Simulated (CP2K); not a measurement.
# Core excitations of 2-aminothiazole

Where do the core excitations of 2-aminothiazole lie (S L₂,₃ edge), and which settings decide that?

Program: CP2K 2026.2. Level of theory: linear-response TDDFT with core-valence separation, all-electron GAPW. Results are calculated unless marked as measured.

### 1. Set-up

Bond lengths: N1–C2 1.344 Å, C2–N3 1.310 Å, N3–C4 1.381 Å, C4–C5 1.377 Å, C2–S6 1.718 Å, C5–S6 1.713 Å, N1–H7 1.012 Å, N1–H8 1.014 Å, C4–H9 1.083 Å, C5–H10 1.080 Å. Angles: N1–C2–N3 123.1°, N1–C2–S6 121.4°, N3–C2–S6 115.5°, C2–N1–H7 117.0°, C2–N1–H8 114.5°, H7–N1–H8 113.7°, C2–N3–C4 109.8°, N3–C4–C5 115.5°, N3–C4–H9 119.2°, C5–C4–H9 125.2°, C4–C5–S6 109.4°, C4–C5–H10 128.7°, S6–C5–H10 121.8°, C2–S6–C5 89.7°.

### 2. Relaxing the start structure

The start structure is a rough guess, built from the bonding pattern.

Contents of run.inp:

```
&GLOBAL
  PROJECT mol
  RUN_TYPE GEO_OPT
  PRINT_LEVEL LOW
  PREFERRED_DIAG_LIBRARY SCALAPACK
&END GLOBAL
&MOTION
  &GEO_OPT
    OPTIMIZER BFGS
    MAX_ITER 60
    MAX_FORCE 6.0E-4
    MAX_DR 6.0E-3
    RMS_DR 3.0E-3
  &END GEO_OPT
&END MOTION
&FORCE_EVAL
  &DFT
    BASIS_SET_FILE_NAME BASIS_MOLOPT_UZH
    POTENTIAL_FILE_NAME POTENTIAL_UZH
    CHARGE 0
    &MGRID
      CUTOFF 320
      REL_CUTOFF 40
    &END MGRID
    &SCF
      EPS_SCF 1.0E-6
      MAX_SCF 60
    &END SCF
    &XC
      &XC_FUNCTIONAL PBE
      &END XC_FUNCTIONAL
    &END XC
  &END DFT
  &SUBSYS
    &CELL
      ABC 13 13 13
      PERIODIC XYZ
    &END CELL
    &TOPOLOGY
      &CENTER_COORDINATES
      &END CENTER_COORDINATES
    &END TOPOLOGY
    &COORD
      N     2.035300    0.026600   -0.363900
      C     0.705400   -0.015000   -0.177800
      N    -0.020000    1.054000    0.039000
      C    -1.345200    0.697800    0.194400
      C    -1.612100   -0.650500    0.106200
      S    -0.154300   -1.502900   -0.183000
      H     2.558700   -0.807400   -0.129300
      H     2.476300    0.885200   -0.053300
      H    -2.082800    1.470500    0.373100
      H    -2.561200   -1.158300    0.194700
    &END COORD
    &KIND N
      BASIS_SET TZV2P-MOLOPT-PBE-GTH-q5
      POTENTIAL GTH-PBE-q5
    &END KIND
    &KIND C
      BASIS_SET TZV2P-MOLOPT-PBE-GTH-q4
      POTENTIAL GTH-PBE-q4
    &END KIND
    &KIND S
      BASIS_SET TZV2P-MOLOPT-PBE-GTH-q6
      POTENTIAL GTH-PBE-q6
    &END KIND
    &KIND H
      BASIS_SET TZV2P-MOLOPT-PBE-GTH-q1
      POTENTIAL GTH-PBE-q1
    &END KIND
  &END SUBSYS
&END FORCE_EVAL
```

Started as:

```bash
$ OMP_NUM_THREADS=2 cp2k.psmp -i run.inp -o run.out
```

Numbers of over 12 decimals in the logs are rounded to 6 here.

Log:

```text
 [... set-up and first SCF ...]
    15 DIIS/Diag.  0.13E-05    1.5     0.00000093       -49.5294110365 -2.59E-12
  *** SCF run converged in    15 steps ***
  Electronic density on regular grids:        -32.0000000000        0.0000000000
  Core density on regular grids:               31.9999999976       -0.0000000024
  Total charge density on r-space grids:       -0.0000000023
  Total charge density g-space grids:          -0.0000000023
  Overlap energy of the core charge distribution:               1.62736e-06
[...]
Total charge density on r-space grids:       -0.0000000020
  Total charge density g-space grids:          -0.0000000020
  Overlap energy of the core charge distribution:               1.51962e-06
  Self energy of the core charge distribution:               -119.488321
  Core Hamiltonian energy:                                     34.503384
  Hartree energy:                                              49.403664
  Exchange-correlation energy:                                -13.950828
  Total energy:                                               -49.532099
 ENERGY| Total FORCE_EVAL ( QS ) energy [hartree]            -49.532099
```

Wall time 7.2 min (2 threads of Arm Neoverse V1, shared host); peak memory 1.2 GiB.

The optimisation converged. Bond lengths (Å): N1–C2 1.383, C2–N3 1.312, C2–S6 1.754, N3–C4 1.379, C4–C5 1.368, C5–S6 1.733, N–H 1.015 to 1.017, C–H 1.085 to 1.088.

### 3. S L₂,₃ edge, PBEh(45%), aug-cc-pVDZ

One atom of each bonding pattern is excited: S6 (bonded to 2 C).

Contents of run.inp:

```
&GLOBAL
  PROJECT mol
  RUN_TYPE ENERGY
  PRINT_LEVEL LOW
  PREFERRED_DIAG_LIBRARY SCALAPACK
&END GLOBAL
&FORCE_EVAL
  &DFT
    BASIS_SET_FILE_NAME EMSL_BASIS_SETS
    POTENTIAL_FILE_NAME POTENTIAL
    AUTO_BASIS RI_XAS MEDIUM
    CHARGE 0
    &MGRID
      CUTOFF 300
      REL_CUTOFF 50
      NGRIDS 5
    &END MGRID
    &QS
      METHOD GAPW
    &END QS
    &POISSON
      PERIODIC NONE
      PSOLVER WAVELET
    &END POISSON
    &SCF
      SCF_GUESS ATOMIC
      EPS_SCF 1.0E-07
      MAX_SCF 60
    &END SCF
    &RELATIVISTIC
      METHOD ZORA
      ZORA_TYPE MP
      TRANSFORMATION ATOM
    &END RELATIVISTIC
    &XC
      &XC_FUNCTIONAL
        &HYB_GGA_XC_PBEH
          _BETA 0.45
        &END HYB_GGA_XC_PBEH
      &END XC_FUNCTIONAL
      &HF
        FRACTION 0.45
        &MEMORY
          MAX_MEMORY 4800
        &END MEMORY
      &END HF
    &END XC
    &XAS_TDP
      &DONOR_STATES
        DEFINE_EXCITED BY_INDEX
        ATOM_LIST 6
        STATE_TYPES 2p
        N_SEARCH 10
        LOCALIZE
      &END DONOR_STATES
      TAMM_DANCOFF T
      N_EXCITED 16
      EXCITATIONS RCS_SINGLET
      EXCITATIONS RCS_TRIPLET
      SOC
      GRID S 150 200
      &KERNEL
        RI_REGION 3
        &XC_FUNCTIONAL
          &HYB_GGA_XC_PBEH
            _BETA 0.45
          &END HYB_GGA_XC_PBEH
        &END XC_FUNCTIONAL
        &EXACT_EXCHANGE
          FRACTION 0.45
        &END EXACT_EXCHANGE
      &END KERNEL
    &END XAS_TDP
    &LOCALIZE
    &END LOCALIZE
  &END DFT
  &SUBSYS
    &CELL
      ABC 14 14 14
      PERIODIC NONE
    &END CELL
    &TOPOLOGY
      &CENTER_COORDINATES
      &END CENTER_COORDINATES
    &END TOPOLOGY
    &COORD
      N     2.072904    0.036650   -0.370554
      C     0.711580   -0.022554   -0.133866
      N    -0.027152    1.040542    0.081395
      C    -1.354059    0.682647    0.196702
      C    -1.639215   -0.650679    0.081585
      S    -0.176378   -1.533559   -0.206729
      H     2.619430   -0.776053   -0.104475
      H     2.484319    0.919641   -0.077718
      H    -2.095010    1.458743    0.379032
      H    -2.596418   -1.155380    0.154630
    &END COORD
    &KIND N
      BASIS_SET aug-cc-pVDZ
      POTENTIAL ALL
    &END KIND
    &KIND C
      BASIS_SET aug-cc-pVDZ
      POTENTIAL ALL
    &END KIND
    &KIND S
      BASIS_SET aug-cc-pVDZ
      POTENTIAL ALL
    &END KIND
    &KIND H
      BASIS_SET aug-cc-pVDZ
      POTENTIAL ALL
    &END KIND
  &END SUBSYS
&END FORCE_EVAL
```

Log:

```text
[banner, memory and clock lines left out]
 [... set-up lines ...]
 [... banner ...]
 TOTAL NUMBERS AND MAXIMUM NUMBERS
  Total number of            - Atomic kinds:                                   4
                             - Atoms:                                         10
                             - Shell sets:                                    68
                             - Shells:                                        76
                             - Primitive Cartesian functions:                137
                             - Cartesian basis functions:                    190
                             - Spherical basis functions:                    178
  Maximum angular momentum of the orbital basis functions:                     2
 SCF PARAMETERS         Density guess:                                    ATOMIC
                        max_scf:                                              60
                        max_scf_history:                                       0
                        max_diis:                                              4
                        eps_scf:                                        1.00E-07
                        eps_scf_history:                                0.00E+00
                        eps_diis:                                       1.00E-01
                        eps_eigval:                                     1.00E-05
                        level_shift [a.u.]:                             0.000000
                        Mixing method:                           DIRECT_P_MIXING
                        No outer SCF
 Extrapolation method: initial_guess
 Number of electrons:                                                         52
 Number of occupied orbitals:                                                 26
 Number of molecular orbitals:                                                26
 Number of orbital functions:                                                178
 Number of independent orbital functions:                                    178
 SCF WAVEFUNCTION OPTIMIZATION
  Step     Update method      Time    Convergence         Total energy    Change
     1 P_Mix/Diag. 0.40E+00   17.7     1.21568776      -627.5980818842 -6.28E+02
     2 P_Mix/Diag. 0.40E+00    3.8     0.77162974      -626.6600470361  9.38E-01
     3 P_Mix/Diag. 0.40E+00    3.7     0.48990024      -626.2265593229  4.33E-01
     4 P_Mix/Diag. 0.40E+00    3.7     0.30459784      -626.0150797076  2.11E-01
     5 P_Mix/Diag. 0.40E+00    3.7     0.18654837      -625.9062326873  1.09E-01
     6 P_Mix/Diag. 0.40E+00    3.7     0.11288769      -625.8476282233  5.86E-02
     7 P_Mix/Diag. 0.40E+00    3.7     0.06758847      -625.8149673355  3.27E-02
     8 DIIS/Diag.  0.17E-02    3.7     0.03788248      -625.7963102095  1.87E-02
     9 DIIS/Diag.  0.21E-03    3.7     0.00087974      -625.7697698511  2.65E-02
    10 DIIS/Diag.  0.44E-03    3.6     0.00118788      -625.7697684194  1.43E-06
    11 DIIS/Diag.  0.96E-04    3.7     0.00026173      -625.7697702639 -1.84E-06
    12 DIIS/Diag.  0.13E-04    3.6     0.00002272      -625.7697703199 -5.60E-08
    13 DIIS/Diag.  0.50E-05    3.6     0.00000566      -625.7697703205 -5.87E-10
    14 DIIS/Diag.  0.29E-05    3.6     0.00000264      -625.7697703205 -5.45E-11
    15 DIIS/Diag.  0.15E-05    3.6     0.00000104      -625.7697703205 -1.00E-11
    16 DIIS/Diag.  0.28E-06    3.6     0.00000044      -625.7697703205 -4.66E-12
    17 DIIS/Diag.  0.12E-06    3.6     0.00000014      -625.7697703205  3.41E-13
    18 DIIS/Diag.  0.78E-07    3.6     0.00000004      -625.7697703205 -1.14E-13
  *** SCF run converged in    18 steps ***
  Electronic density on regular grids:        -35.7328125246       16.2671874754
  Core density on regular grids:               52.0000000000       -0.0000000000
  Hard and soft densities (Lebedev):         -203.6722726580     -187.4050856139
  Total Rho_soft + Rho1_hard - Rho1_soft      -51.9999995688
  Total charge density (r-space):               0.0000004312
  Total Rho_soft + Rho0_soft (g-space):         0.0000005508
  Overlap energy of the core charge distribution:               5.60239e-06
  Self energy of the core charge distribution:               -360.522781
  Core Hamiltonian energy:                                   -264.923275
  Hartree energy:                                             116.485921
  Exchange-correlation energy:                                -10.152405
  Hartree-Fock Exchange energy:                               -24.835125
  GAPW| Exc from hard and soft atomic rho1:                   -21.930698
  GAPW| local Eh = 1 center integrals:                        -59.891413
  Total energy:                                              -625.769770
  !===========================================================================!
  !                              XAS TDP                                      !
  !    Starting TDDFPT driven X-rays absorption spectroscopy calculations     !
  !===========================================================================!
  # Create and initialize the XAS_TDP environment
 LOCALIZE| The spread relative to a set of orbitals is computed
 LOCALIZE| Orbitals to be localized: Those with index between          1 and       10
 LOCALIZE| Spread defined by the Berry phase operator
 LOCALIZE| Optimal unitary transformation generated by Jacobi algorithm
  XAS_TDP| Reference calculation: Restricted Closed-Shell Kohn-Sham
  XAS_TDP| Tamm-Dancoff Approximation (TDA): On
  XAS_TDP| Transition Dipole Representation: VELOCITY
  XAS_TDP| EPS_PGF_XAS: 1.0E-05 (= EPS_PGF_ORB)
  XAS_TDP| EPS_FILTER: 1.0E-10
  XAS_TDP| Radial Grid(s) Info: Kind,  na,  nr
                                   S, 150, 200
  XAS_TDP| RI Region's Radius:  3.00 Ang
  XAS_TDP| XC Kernel Functional(s) used for the kernel:
 [... set-up lines ...]
  XAS_TDP| Exact Exchange Kernel: Yes
  EXACT_EXCHANGE| Scale: 0.450
  EXACT_EXCHANGE| Potential : Coulomb
  EXACT_EXCHANGE| EPS_SCREENING: 1.0E-08
  XAS_TDP| Overlap matrix occupation:  1.00
  # Localizing core orbitals for better identification
    Spread Functional     sum_in -w_i ln(|z_in|^2)    sum_in w_i(1-|z_in|^2)
                          sum_in w_i(1-|z_in|^2)/n
    Initial Spread (Berry) :                 1.5085196012        1.5052494412
                                             0.1505249441
    Localization by iterative Jacobi rotation
    Localization  for spin   1 converged in   4202 iterations
    Spread Functional     sum_in -w_i ln(|z_in|^2)    sum_in w_i(1-|z_in|^2)
                          sum_in w_i(1-|z_in|^2)/n
    Total Spread (Berry) :                   1.2449932718        1.2431311988
                                             0.1243131199
  # Diagonalize localized MOs wrt the KS matrix in the subspace of each excited
    atom for better donor state identification.
  # Assign the relevant subset of the   10  lowest energy MOs to excited atoms
                    Associated    Associated        Distance to   MO spread (Ang^2)
  Spin  MO index    atom index     atom kind    MO center (Ang)   -w_i ln(|z_ij|^2)
     1         1             6             S          3.089E-06           3.562E-03
     1         7             6             S          2.001E-03           7.639E-02
     1         8             6             S          1.888E-04           6.826E-02
     1         9             6             S          1.853E-03           6.820E-02
     1        10             6             S          4.807E-05           6.808E-02
  # Integrating the xc kernel on the atomic grids ...
      Excited atom, natoms in RI_REGION:
                 6                    8
  # Computing the RI 3-center Coulomb integrals ...
  # Computing the RI 3-center Exchange integrals for batch    1(/   1) of 1 atoms of kind: S
  # Start of calculations for donor state of type 2p for atom   6 of kind S
    The following localized MO(s) have been associated with the donor state(s)
    based on the overlap with the components of a minimal STO basis:
                                             Spin   MO index     overlap(sum)
                                                1          8          1.42143
                                                1          9          1.34536
                                                1         10          1.22259
    The next best overlap for spin 1 is 0.01060 for MO with index    7
    Mulliken population analysis retricted to the associated MO(s) yields:
                                                  Spin  MO index     charge
                                                     1         8      1.001
                                                     1         9      1.002
                                                     1        10      1.000
    Calculations done:
    First singlet XAS excitation energy (eV):                164.532082
    First triplet XAS excitation energy (eV):                164.308500
    First SOC XAS excitation energy (eV):                    163.962550
  !===========================================================================!
  !     End of TDDFPT driven X-rays absorption spectroscopy calculations      !
  !===========================================================================!
 ENERGY| Total FORCE_EVAL ( QS ) energy [hartree]           -625.769770
```

It took 90 s on 2 threads; peak memory 2.1 GiB; 2.5 min of CPU time.

178 basis functions. The leading line of an atom is its first one with 35 % of the strongest within 2.5 eV of its lowest line over the strength cut. The first lines with a strength over 0.0003, states within 0.01 eV together:

| atom | energy (eV) | states | strength, one atom |
| --- | --- | --- | --- |
| S6 (bonded to 2 C) | 164.12 | 1 | 0.0020 |
|  | 164.34 | 1 | 0.0011 |
|  | 164.88 | 2 | 0.0005 |
|  | 164.97 | 1 | 0.0006 |
|  | 165.22 | 1 | 0.0015 |
|  | 165.50 | 1 | 0.0030 |
|  | 165.97 | 2 | 0.0003 |

Broadened with Gaussians of full width 0.5 eV, alike atoms added (oscillator strength per eV; rows of zeros left out):

| E (eV) | sum |
| --- | --- |
| 163.75 | 0.001 |
| 164.00 | 0.004 |
| 164.25 | 0.005 |
| 164.50 | 0.003 |
| 164.75 | 0.003 |
| 165.00 | 0.004 |
| 165.25 | 0.006 |
| 165.50 | 0.007 |
| 165.75 | 0.007 |
| 166.00 | 0.017 |
| 166.25 | 0.019 |
| 166.50 | 0.007 |
| 166.75 | 0.005 |
| 167.00 | 0.011 |
| 167.25 | 0.020 |
| 167.50 | 0.014 |
| 167.75 | 0.005 |
| 168.00 | 0.008 |
| 168.25 | 0.008 |
| 168.50 | 0.007 |
| 168.75 | 0.005 |
| 169.00 | 0.003 |
| 169.25 | 0.004 |
| 169.50 | 0.003 |
| 169.75 | 0.003 |
| 170.00 | 0.001 |
| 170.25 | 0.001 |
| 170.50 | 0.001 |
| 170.75 | 0.001 |

### 4. GW2X correction, S L₂,₃ edge

Changed: GW2X switched on. The orbitals of the earlier run with this functional and basis are copied in, so most of the SCF is skipped.

run.inp, as its differences from that of step 3:

```diff
@@ -25,3 +25,3 @@
     &SCF
-      SCF_GUESS ATOMIC
+      SCF_GUESS RESTART
       EPS_SCF 1.0E-07
@@ -72,2 +72,4 @@
       &END KERNEL
+      &GW2X
+      &END GW2X
     &END XAS_TDP
```

Log:

```text
 [... SCF ...]
 Total energy:                                              -625.769770
 [...]
  # Start of calculations for donor state of type 2p for atom   6 of kind S
    The following localized MO(s) have been associated with the donor state(s)
    based on the overlap with the components of a minimal STO basis:
                                             Spin   MO index     overlap(sum)
                                                1          8          1.42143
                                                1          9          1.34536
                                                1         10          1.22259
    The next best overlap for spin 1 is 0.01060 for MO with index    7
    Mulliken population analysis retricted to the associated MO(s) yields:
                                                  Spin  MO index     charge
                                                     1         8      1.001
                                                     1         9      1.002
                                                     1        10      1.000
    - GW2X correction for donor MO with spin  1 and MO index    8:
                             iteration                convergence (eV)
                                     1                        9.144498
                                     2                        1.049880
                                     3                        0.006330
      Final GW2X shift for this donor MO (eV):   3.020612
    - GW2X correction for donor MO with spin  1 and MO index    9:
                             iteration                convergence (eV)
                                     1                        9.164534
[...]
Final GW2X shift for this donor MO (eV):   3.060439
    - GW2X correction for donor MO with spin  1 and MO index   10:
                             iteration                convergence (eV)
[...]
2                        1.072124
                                     3                        0.006634
      Final GW2X shift for this donor MO (eV):   3.066368
    Calculations done:
    First singlet XAS excitation energy (eV):                167.598432
    First triplet XAS excitation energy (eV):                167.329850
    First SOC XAS excitation energy (eV):                    166.996238
    Ionization potentials for XPS (GW2X + SOC):              172.453205
                                                             171.384332
                                                             171.291769
  !===========================================================================!
  !     End of TDDFPT driven X-rays absorption spectroscopy calculations      !
  !===========================================================================!
 ENERGY| Total FORCE_EVAL ( QS ) energy [hartree]           -624.040709
```

Run time: 31 s. Hardware: 2 threads; peak memory 2.2 GiB; 51 s of CPU time.

The closing ENERGY line (-624.041 Ha) differs from the SCF total energy (-625.770 Ha); it is printed after the GW2X step and isn't used here.

The lowest line over the strength cut lies at 167.17 eV, against 164.12 eV (PBEh(45%), aug-cc-pVDZ).

Core ionisation energies at this level: S6 171.29/171.38/172.45 eV; the 2p½ level lies 1.12 eV above the 2p3/2 pair.

[end of part 1 of 2]

[Banner, clock and machine lines of the logs are left out without a mark of their own.]

[Logs are printed without paths, hosts, clocks, repeated set-up lines and the standing remarks that a program may print on its own settings, such as how far it seeks lower states.]

[Hosts, paths, dates, database ids (printed as entryN), source tags and the programs' standing remarks are cut or masked in the printed files.]
